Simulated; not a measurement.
# Calculated records

The stack of 1T-ZrS2 under 1T-PtSe2, shifted by a third of the diagonal under a gate. The cell holds 6 atoms: 2 S, 1 Zr, 2 Se and 1 Pt. Cell: a = 3.678 Å, b = 3.678 Å, c = 46.987 Å, α = 90.0°, β = 90.0°, γ = 120.0°. Regions: layer 1: 1T-ZrS2, 3 atoms (2 S and 1 Zr); layer 2: 1T-PtSe2, 3 atoms (2 Se and 1 Pt). Vacuum lies along c. The calculation used plane-wave DFT, PBE-D3(BJ), built-in PAW (and 1 further level or step), with cutoff 420 eV, 36×36×1 k-mesh, Fermi-Dirac occupations, smearing width 0.05 eV, 2 layers, stack of 1T-ZrS2 under 1T-PtSe2, shifted by a third of the diagonal, gates one, above, added electrons 0, PAW set soft 2, distance from the layer to a gate 6 Å in one of its runs. The gap with uncharged gates is 0.451 eV and the gate voltage at 6×10¹³ holes per cm² is -5.57 V. The gate voltage at 11×10¹³ electrons per cm² is +10.10 V and the total capacitance near 9×10¹³ electrons per cm² are 2.02 µF/cm². It took 11 runs, 31 min in all on 4 threads of Arm Neoverse V1, shared host (the runs of this entry). Putting 11×10¹³ electrons per cm² on the layer takes +10.10 V on the gate; how far the Fermi level moves against the bands is taken for single layers without spin and with an even electron count alone. Between the first holes and the first electrons the voltage runs over 3.02 V: the drop across the plates for that charge, plus the way of the Fermi level through the region of the 0.45 eV gap. The zero of the voltage lies where the smearing puts the uncharged Fermi level. The program's warnings: xc potential rough in thin density. Spin-orbit coupling is left out, which matters for the bands of elements this heavy.

[Hosts, paths, dates, database ids (printed as entryN), source tags and the programs' standing remarks are cut or masked in the printed files.]

[Maps of the electrostatic potential energy from the program leave out the sawtooth potential of an applied field or a dipole correction, so their vacuum need not be flat; planar profiles and work functions include it.]
